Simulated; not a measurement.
## Simulated STM of Cu(111)-(√3×√3)R30°-C, hcp site

Aim: Tersoff-Hamann images and vacuum spectra of Cu(111)-(√3×√3)R30°-C, hcp site.

Method: plane-wave DFT, PBE, built-in PAW, in the first sound run; inputs show where later runs differ.

This is a report of a sequence of runs, with most program output left out.

## 1. The starting structure

The cell holds 13 atoms: 12 Cu and 1 C. Cell: a = 4.421 Å, b = 4.421 Å, c = 24.778 Å, α = 90.0°, β = 90.0°, γ = 60.0°. Vacuum lies along c.

## 2. Relaxation

The structure is relaxed first, because levels and dipoles at a surface follow the positions of the outer atoms.

input.yaml reads:

```yaml
crystal:
  lattice:
    - [4.4213289857, 0.0, 0.0]
    - [2.2106644929, 3.8289832201, 0.0]
    - [0.0, 0.0, 24.7782981627]
  atoms:
    - { symbol: Cu, position: [0.0, 0.0, 0.3430421228] }
    - { symbol: Cu, position: [0.33333333, 0.33333333, 0.3430421228] }
    - { symbol: Cu, position: [0.66666667, 0.66666667, 0.3430421228] }
    - { symbol: Cu, position: [0.0, 0.66666667, 0.4271574425] }
    - { symbol: Cu, position: [0.33333333, 0.0, 0.4271574425] }
    - { symbol: Cu, position: [0.66666667, 0.33333333, 0.4271574425] }
    - { symbol: Cu, position: [0.0, 0.33333333, 0.5112727622] }
    - { symbol: Cu, position: [0.33333333, 0.66666667, 0.5112727622] }
    - { symbol: Cu, position: [0.66666667, 0.0, 0.5112727622] }
    - { symbol: Cu, position: [0.0, 0.0, 0.5953880819] }
    - { symbol: Cu, position: [0.33333333, 0.33333333, 0.5953880819] }
    - { symbol: Cu, position: [0.66666667, 0.66666667, 0.5953880819] }
    - { symbol: C, position: [0.6666666667, 1.0, 0.6569578772] }
kpoints:
  mp_grid: { grid: [7, 7, 1] }
hamiltonian:
  xc: pbe
scf:
  occupations: { method: fermi_dirac, width: 0.1 }
  convergence: { dr2_threshold: 1.0e-08 }
efield:
  axis: 3
  dipole_correction: true
  ramp_position: 0.97
  ramp_width: 0.06
relax:
  f_tol: 0.015
  max_steps: 90
  constraints: [{ sites: [0, 1, 2, 3, 4, 5] }]
output:
  write_potential: true
  write_density: true
  volumetric_format: npy
```

Command:

```console
dft run input.yaml --threads 4 --pin off --max-ram 12288MiB --backend cpu --events-out ev --progress --plain --runs-dir out
```

Run time: 2.2 min. Hardware: 4 threads of Arm Neoverse V1, shared host; peak memory 1.5 GiB; 8.4 min of CPU time.

Step by step:

```
step  energy less that of the first step (eV)  largest force component (eV/Å)
   1                                   0.0000                          3.1812
   2                                  -0.4619                          2.6429
   3                                  -0.8740                          1.6099
   4                                  -0.9418                          1.0216
   5                                  -1.0460                          0.0874
   6                                  -1.0566                          0.0600
   7                                  -1.0579                          0.0107
```

Forces are held to the 6 operations that the run works with; a distortion that breaks them can't arise in this run.

The atoms that moved most (Å):

```
atom      dx      dy      dz  length
 C13   0.000   0.000  -0.688   0.688
Cu12  -0.094  -0.163   0.093   0.209
Cu11  -0.094   0.163   0.093   0.209
Cu10   0.188   0.000   0.093   0.209
 Cu9   0.000   0.000   0.056   0.056
 Cu7   0.000   0.000  -0.011   0.011
 Cu8   0.000   0.000  -0.011   0.011
```

The relaxed structure:

```cif
data_structure
_symmetry_space_group_name_H-M 'P 1'
_symmetry_Int_Tables_number 1
_cell_length_a 4.4213
_cell_length_b 4.4213
_cell_length_c 24.7783
_cell_angle_alpha 90.000
_cell_angle_beta 90.000
_cell_angle_gamma 60.000
_cell_volume 419.48
loop_
_atom_site_label
_atom_site_type_symbol
_atom_site_fract_x
_atom_site_fract_y
_atom_site_fract_z
_atom_site_occupancy
Cu1 Cu 0.00000 0.00000 0.34304 1
Cu2 Cu 0.33333 0.33333 0.34304 1
Cu3 Cu 0.66667 0.66667 0.34304 1
Cu4 Cu 0.00000 0.66667 0.42716 1
Cu5 Cu 0.33333 0.00000 0.42716 1
Cu6 Cu 0.66667 0.33333 0.42716 1
Cu7 Cu 0.00000 0.33333 0.51083 1
Cu8 Cu 0.33333 0.66667 0.51083 1
Cu9 Cu 0.66667 0.00000 0.51354 1
Cu10 Cu 0.04249 0.00000 0.59913 1
Cu11 Cu 0.29085 0.37582 0.59913 1
Cu12 Cu 0.66667 0.62418 0.59913 1
C13 C 0.66667 0.00000 0.62917 1
```

Numbers from this step:

```yaml
energy_at_zero_smearing: -79747.2812 eV
work_function_upper_face: 5.489 eV
work_function_lower_face: 4.858 eV
dipole_along_the_normal: -0.05910 e·Å
step_between_the_vacuum_levels: 0.6317 eV
```

The relaxation took 7 steps and lowered the energy by 1.1 eV; the largest force on the free atoms ends at 0.011 eV/Å.

The work function of the upper face is 5.49 eV.

## 3. Band densities for the images

This step: plane-wave DFT, PBE, built-in PAW; Tersoff-Hamann images.

In the Tersoff-Hamann model the current follows the density of the states between the Fermi level and the bias, at the tip's place. That density is a faint tail, so the mesh is dense, empty bands are added and converged tightly, and narrow windows give the spectrum.

input.yaml reads:

```yaml
crystal:
  lattice:
    - [4.4213289857, 0.0, 0.0]
    - [2.2106644929, 3.8289832201, 0.0]
    - [0.0, 0.0, 24.7782981627]
  atoms:
    - { symbol: Cu, position: [-1.7e-09, 0.0, 0.3430421228] }
    - { symbol: Cu, position: [0.333333335, 0.3333333317, 0.3430421228] }
    - { symbol: Cu, position: [0.6666666667, 0.6666666683, 0.3430421228] }
    - { symbol: Cu, position: [0.0, 0.6666666667, 0.4271574425] }
    - { symbol: Cu, position: [0.3333333333, 0.0, 0.4271574425] }
    - { symbol: Cu, position: [0.6666666667, 0.3333333333, 0.4271574425] }
    - { symbol: Cu, position: [0.0, 0.3333333333, 0.5108316745] }
    - { symbol: Cu, position: [0.3333333333, 0.6666666667, 0.5108316745] }
    - { symbol: Cu, position: [0.6666666667, 0.0, 0.513543334] }
    - { symbol: Cu, position: [0.0424858606, 0.0, 0.5991290306] }
    - { symbol: Cu, position: [0.2908474727, 0.3758191939, 0.5991290306] }
    - { symbol: Cu, position: [0.6666666667, 0.6241808061, 0.5991290306] }
    - { symbol: C, position: [0.6666666667, 1.0, 0.6291740732] }
kpoints:
  mp_grid: { grid: [18, 18, 1] }
hamiltonian:
  xc: pbe
scf:
  occupations: { method: fermi_dirac, width: 0.05 }
  convergence: { dr2_threshold: 1.0e-09 }
  n_extra_bands: 26
efield:
  axis: 3
  dipole_correction: true
  ramp_position: 0.97
  ramp_width: 0.06
output:
  band_densities:
    - { e_range: [-0.1, 0] }
    - { e_range: [-0.5, 0] }
    - { e_range: [-1.0, 0] }
    - { e_range: [0, 0.1] }
    - { e_range: [0, 0.5] }
    - { e_range: [0, 1.0] }
    - { e_range: [-2.0, -1.8] }
    - { e_range: [-1.8, -1.6] }
    - { e_range: [-1.6, -1.4] }
    - { e_range: [-1.4, -1.2] }
    - { e_range: [-1.2, -1.0] }
    - { e_range: [-1.0, -0.8] }
    - { e_range: [-0.8, -0.6] }
    - { e_range: [-0.6, -0.4] }
    - { e_range: [-0.4, -0.2] }
    - { e_range: [-0.2, 0.0] }
    - { e_range: [0.0, 0.2] }
    - { e_range: [0.2, 0.4] }
    - { e_range: [0.4, 0.6] }
    - { e_range: [0.6, 0.8] }
    - { e_range: [0.8, 1.0] }
    - { e_range: [1.0, 1.2] }
    - { e_range: [1.2, 1.4] }
    - { e_range: [1.4, 1.6] }
    - { e_range: [1.6, 1.8] }
    - { e_range: [1.8, 2.0] }
  band_residual_tolerance: 0.0001
  dos: { projected: true, e_range: [-5, 4] }
  write_potential: true
  write_density: true
  volumetric_format: npy
```

It took 2.2 min on 4 threads; peak memory 3 GiB; 8.5 min of CPU time.

Numbers from this step:

- energy at zero smearing: -79747.2475 eV
- work function, upper face: 5.503 eV
- work function, lower face: 4.835 eV
- dipole along the normal: -0.06251 e·Å
- decay constant at -0.1 V: 1.459 Å⁻¹
- decay constant at -0.5 V: 1.423 Å⁻¹
- decay constant at -1 V: 1.420 Å⁻¹
- decay constant at +0.1 V: 1.259 Å⁻¹
- decay constant at +0.5 V: 1.296 Å⁻¹
- decay constant at +1 V: 1.317 Å⁻¹
- step between the vacuum levels: 0.6682 eV

Tip height over the top atom over a1 and a2. Constant current at the density 1.678e-08 e/Å^3, sample bias -0.1 V.

Ten even steps from '0' (4.69 Å) to '9' (5.27 Å), each cell a mean:
```
544322222345677889999999998776
654322112334567788999999998876
654322111233456778899999988877
654332111122345667788888888876
654332100011234556777888888776
554332100000123345566777777766
544322100000011234455666666665
443322110000001123344555555555
433322110000000112233344444444
332222111111111111222233333333
222222222222222222222222222222
111112222233333332222221111111
001112223334444444333222110000
000112233445555555444332211000
000012234455666666655543321100
000012334556677777766654432110
000012334566777888877766543321
111112334566778888888877655432
221112234567788899999887766543
322112234566788999999998877654
432222234456788999999999887665
543222223456678899999999988765
```
Columns: a1 from 0 to 0.967; rows upwards: a2 from 0 to 0.967.

Tip height over the top atom over a1 and a2. Constant current at the density 2.164e-05 e/Å^3, sample bias -0.5 V.

Values in Å, 12 rows by 16 columns, each cell a mean:
```
3.00 2.89 2.79 2.75 2.79 2.89 3.01 3.11 3.20 3.25 3.29 3.30 3.28 3.25 3.19 3.10
3.03 2.92 2.81 2.74 2.73 2.79 2.90 3.01 3.11 3.18 3.23 3.26 3.26 3.24 3.19 3.12
3.02 2.92 2.82 2.73 2.68 2.70 2.77 2.88 2.98 3.07 3.13 3.17 3.19 3.18 3.15 3.10
2.97 2.89 2.81 2.73 2.67 2.65 2.68 2.75 2.84 2.93 3.00 3.05 3.08 3.09 3.07 3.03
2.89 2.84 2.78 2.73 2.69 2.66 2.66 2.69 2.73 2.79 2.85 2.90 2.94 2.96 2.95 2.93
2.80 2.77 2.76 2.75 2.74 2.74 2.74 2.74 2.74 2.75 2.76 2.78 2.80 2.82 2.82 2.81
2.70 2.72 2.75 2.78 2.82 2.85 2.87 2.88 2.86 2.84 2.80 2.77 2.74 2.72 2.71 2.70
2.65 2.68 2.74 2.82 2.89 2.95 2.99 3.01 3.01 2.98 2.94 2.88 2.81 2.75 2.69 2.65
2.66 2.67 2.74 2.84 2.93 3.02 3.08 3.12 3.13 3.13 3.09 3.04 2.97 2.88 2.78 2.70
2.73 2.70 2.74 2.83 2.94 3.04 3.12 3.18 3.21 3.22 3.20 3.16 3.10 3.02 2.92 2.82
2.83 2.75 2.74 2.81 2.91 3.03 3.12 3.20 3.25 3.28 3.28 3.26 3.21 3.14 3.05 2.95
2.93 2.82 2.76 2.78 2.86 2.98 3.09 3.18 3.25 3.29 3.30 3.30 3.27 3.21 3.14 3.04
```
Columns: a1 from 0 to 0.967; rows upwards: a2 from 0 to 0.967.

Tip height over the top atom over a1 and a2. Constant current at the density 7.343e-08 e/Å^3, sample bias -0.5 V.

Ten even steps from '_' (4.83 Å) to '@' (5.20 Å), each cell a mean:
```
++==--::::......::----==++**##%%%%@@@@@@@@@@@@@@@@%%%%##**++
++==--::::........::--====++**##%%%%@@@@@@@@@@@@@@%%%%####**
++==----::..........::--====++**####%%%%@@@@@@@@@@%%%%####**
++====--::....____....::::--==++****####%%%%%%%%%%%%%%####**
++====--::....________..::::--==++++**########%%%%######****
++==----::....__________....::----==++++******######******++
====----::....______________..::::--====++++++********++++++
==----::::....________________....::----========++++++++====
----::::::....__________________....::::::------------------
::::::::..........____________..........::::::::::::::::::::
............................................................
..............::::::::::::::::::::::::::....................
______......::::::--------------------::::::......__________
________....::::----==================------::::....________
________....::----====++++++++++++++++++====----::....______
________....::----==++++****************++++====--::::..____
________....::--====++****################****++====--::....
..______....::--====++**######%%%%%%%%%%%%####**++++==--::::
::..........::----==++**####%%%%%%@@@@@@%%%%%%##****++==--::
--::........::::--==++**####%%%%@@@@@@@@@@@@%%%%####**++==--
--::::........::--==++++**##%%%%@@@@@@@@@@@@@@@@%%####**++==
==--::::......::::--==++**####%%@@@@@@@@@@@@@@@@%%%%####**++
```
Columns: a1 from 0 to 0.967; rows upwards: a2 from 0 to 0.967.

Tip height over the top atom over a1 and a2. Constant current at the density 3.920e-05 e/Å^3, sample bias -1 V.

Ten even steps from '_' (2.72 Å) to '@' (3.28 Å), each cell a mean:
```
++==--::::......::----==++**##%%%%@@@@@@@@@@@@@@@@%%%%##****
++==----::........::--==++++**##%%%%@@@@@@@@@@@@@@%%%%####**
++++==--::..........::--==++++**##%%%%%%@@@@@@@@@@%%%%####**
++++==--::....____....::----==++**####%%%%%%%%%%%%%%%%####**
++++==--::....________..::::--==++****######%%%%%%%%####****
++====--::....__________....::--====++******##########****++
====----::....____________....::::--====++++************++++
==----::::....________________..::::----======++++++++++====
----::::......__________________....::::::------========----
::::::..............__________..........::::::::::------::::
..................................................::::::::..
..............::::::::::::::::::::::::......................
______......::::::--------------------::::::......__________
________....::::----========++========------::::....________
________....::----====++++++******++++++====----::....______
________....::--====++++******####********++++==--::::..____
________....::--==++++****################****++====--::....
....____....::--==++++**####%%%%%%%%%%%%%%####****++==--::::
::..........::--==++++**####%%%%@@@@@@@@%%%%%%####**++==----
--::........::::--==++**####%%%%@@@@@@@@@@@@%%%%%%##**++====
==--::........::--==++****##%%%%@@@@@@@@@@@@@@@@%%%%##**++==
==--::::......::::--==++**##%%%%@@@@@@@@@@@@@@@@@@%%####**++
```
Columns: a1 from 0 to 0.967; rows upwards: a2 from 0 to 0.967.

Density over a1 and a2. Constant height 5 Å over the top atom, sample bias +1 V.

Ten even steps from '0' (1.73 × 1e-7 e/Å³) to '9' (4.23 × 1e-7 e/Å³), each cell a mean:
```
322110011123456678999999887654
332110001112345667889999887654
432111000111234556788888877655
432211000001123345667777776654
432211000000112334556666666554
332211000000011223344555555544
322110000000000112233444444443
222110000000000011122333333333
211110000000000000111222222222
111110000000000000011111111111
111100000000000000000111111111
000000111111111111111100000000
000000111122222222111110000000
000001112222333333222111000000
000001112233444444433222110000
000001122334455555544332211000
000001122344556666665544322110
000000122344566777777655433211
100000112345567788888776543321
111000112334567889999887655432
211100112234567889999998765543
321110111234456789999998876543
```
Columns: a1 from 0 to 0.967; rows upwards: a2 from 0 to 0.967.

Table of local density of states 4 A over the top atom by energy, zero at the Fermi level; values in e/(Å³ eV):

```
energy (eV)  mean over the cell  over C (atom 13)  over Cu (atom 10)
      -1.90              8.2e-7            1.1e-6             8.2e-7
      -1.70              7.6e-7            1.1e-6             7.5e-7
      -1.50              1.2e-6            1.5e-6             1.2e-6
      -1.30              6.3e-7            1.1e-6             6.2e-7
      -1.10              2.4e-6            2.4e-6             2.4e-6
      -0.90              1.5e-6            2.2e-6             1.5e-6
      -0.70              2.9e-6            5.3e-6             2.9e-6
      -0.50              1.2e-6            1.6e-6             1.2e-6
      -0.30              3.4e-6            6.8e-6             3.3e-6
      -0.10              2.5e-6            5.8e-6             2.5e-6
      -0.05              3.2e-6            7.8e-6             3.1e-6
       0.05              1.5e-6            2.3e-6             1.5e-6
       0.10              1.3e-6            1.9e-6             1.3e-6
       0.30              1.6e-6            2.8e-6             1.6e-6
       0.50              1.8e-6            2.7e-6             1.8e-6
       0.70              8.4e-6            1.7e-5             8.3e-6
       0.90              4.3e-6            9.6e-6             4.3e-6
       1.10              3.2e-6            6.4e-6             3.4e-6
       1.30              5.3e-6            8.0e-6             5.4e-6
       1.50              4.5e-5            6.0e-5             4.4e-5
       1.70              8.2e-6            1.6e-5             8.0e-6
       1.90              1.0e-5            1.8e-5             9.9e-6
```

States from -0.5 to 0 eV. Table of planar mean of the window's density by height over the top atom:

```
height over the top atom (Å)  planar mean of the window's density (e/Å³)
                        1.50                                     0.00137
                        1.75                                      6.9e-4
                        2.00                                      3.5e-4
                        2.25                                      1.8e-4
                        2.50                                      8.8e-5
                        2.75                                      4.4e-5
                        3.00                                      2.2e-5
                        3.25                                      1.1e-5
                        3.50                                      5.3e-6
                        3.75                                      2.6e-6
                        4.00                                      1.3e-6
                        4.25                                      6.2e-7
                        4.50                                      3.0e-7
                        4.75                                      1.5e-7
                        5.00                                      7.3e-8
                        5.25                                      3.6e-8
                        5.50                                      1.8e-8
                        5.75                                      8.9e-9
                        6.00                                      4.4e-9
                        6.25                                      2.2e-9
                        6.50                                      1.1e-9
                        6.75                                     5.7e-10
                        7.00                                     3.0e-10
                        7.25                                     1.6e-10
```

Projected DOS per atom over height of the atomic layer and energy from the Fermi level. Layers: Cu3 Cu3 Cu3 Cu3 C from below.

Ten even steps from '0' (0.03 states/eV) to '9' (4.95 states/eV), each cell a mean:
```
00000
00000
00001
00000
00000
00001
00001
00002
00001
00000
00001
00001
10001
97510
87830
74750
97650
46670
34470
25441
13351
02131
```
Columns: height of the atomic layer (Å) from 8.5 to 15.6 (not evenly spaced); rows upwards: energy from the Fermi level (eV) from -4.97 to 3.92.

Band density in the ca plane at fractional y = 0.000, with atoms of Cu and C within 0.2 Å of it.

Ten steps, logarithmic in the rise over the least value, from '0' (0.000 Å⁻³) to '9' (0.061 Å⁻³), each cell a mean:
```
23477422233333332222565322210000000000000000
23344322333333332222233454310000000000000000
23344322333443454223456676421000000000000000
23444323334444786223578898531000000000000000
23444323334444575223467787531000000000000000
23343323343333343222344565421000000000000000
23333323575333332212222333210000000000000000
22333223798433322211222221100000000000000000
12333222687432222211222111000000000000000000
12333222454322232223453211000000000000000000
23465212233222232225786321000000000000000000
24698412233322232225897421100000000000000000
```
Columns run along c (16.0 Å, from fractional 0.29 to 0.94 of the cell), rows up along a (4.4 Å). Atoms in or near the plane, at fractional coordinates: Cu at (0.34, 0.00), Cu at (0.43, 0.33), Cu at (0.51, 0.67), Cu at (0.60, 0.04), C at (0.63, 0.67).

Band density in the ca plane at fractional y = 0.000, with atoms of Cu and C within 0.2 Å of it.

Values in Å⁻³, 7 rows by 16 columns, each cell a mean:
```
0.01 0.07 0.01 0.01 0.01 0.01 0.01 0.04 0.02 0.01 0.00 0.00 0.00 0.00 0.00 0.00
0.01 0.01 0.01 0.01 0.01 0.05 0.01 0.02 0.10 0.04 0.00 0.00 0.00 0.00 0.00 0.00
0.01 0.01 0.01 0.01 0.01 0.09 0.01 0.03 0.14 0.05 0.00 0.00 0.00 0.00 0.00 0.00
0.01 0.01 0.01 0.02 0.01 0.01 0.00 0.01 0.04 0.01 0.00 0.00 0.00 0.00 0.00 0.00
0.01 0.01 0.01 0.16 0.01 0.01 0.00 0.01 0.01 0.00 0.00 0.00 0.00 0.00 0.00 0.00
0.01 0.01 0.01 0.03 0.01 0.01 0.01 0.03 0.01 0.00 0.00 0.00 0.00 0.00 0.00 0.00
0.02 0.12 0.01 0.01 0.01 0.01 0.01 0.20 0.04 0.00 0.00 0.00 0.00 0.00 0.00 0.00
```
Columns run along c (16.0 Å, from fractional 0.29 to 0.94 of the cell), rows up along a (4.4 Å). Atoms in or near the plane, at fractional coordinates: Cu at (0.34, 0.00), Cu at (0.43, 0.33), Cu at (0.51, 0.67), Cu at (0.60, 0.04), C at (0.63, 0.67).

Band density in the ca plane at fractional y = 0.000, with atoms of Cu and C within 0.2 Å of it.

Ten steps, logarithmic in the rise over the least value, from '0' (0.00 × 1e-1 Å⁻³) to '9' (9.29 × 1e-1 Å⁻³), each cell a mean:
```
23477311111111111113565322100000000000000000
12233211111111222112333443210000000000000000
12222111122222454212345665310000000000000000
12222111122222686212346776310000000000000000
12222111122222575212346775310000000000000000
12222111222222233112235554210000000000000000
12222112464221111112233332100000000000000000
11221112697321111112222221000000000000000000
12222112586321111112222110000000000000000000
12222111233211111113443210000000000000000000
22355211111111111124785311000000000000000000
23588411111111111113897321000000000000000000
```
Columns run along c (16.0 Å, from fractional 0.29 to 0.94 of the cell), rows up along a (4.4 Å). Atoms in or near the plane, at fractional coordinates: Cu at (0.34, 0.00), Cu at (0.43, 0.33), Cu at (0.51, 0.67), Cu at (0.60, 0.04), C at (0.63, 0.67).

By hand: a state at energy E under a flat barrier decays with κ = 0.512 √(barrier in eV) Å⁻¹. For the window at +0.1 V the mean barrier is 5.50 − (+0.05) = 5.45 eV, so κ = 1.20 Å⁻¹ for states at the zone centre; the fit gives 1.26 Å⁻¹. It is larger, as for states with momentum along the surface, which decay faster.

Over the biases and setpoints the corrugation runs from 0.13 to 0.83 Å.

(Part 1 of 2 ends here.)

[Logs are printed without paths, hosts, clocks, repeated set-up lines and the standing remarks that a program may print on its own settings, such as how far it seeks lower states.]

[Hosts, paths, dates, database ids (printed as entryN), source tags and the programs' standing remarks are cut or masked in the printed files.]
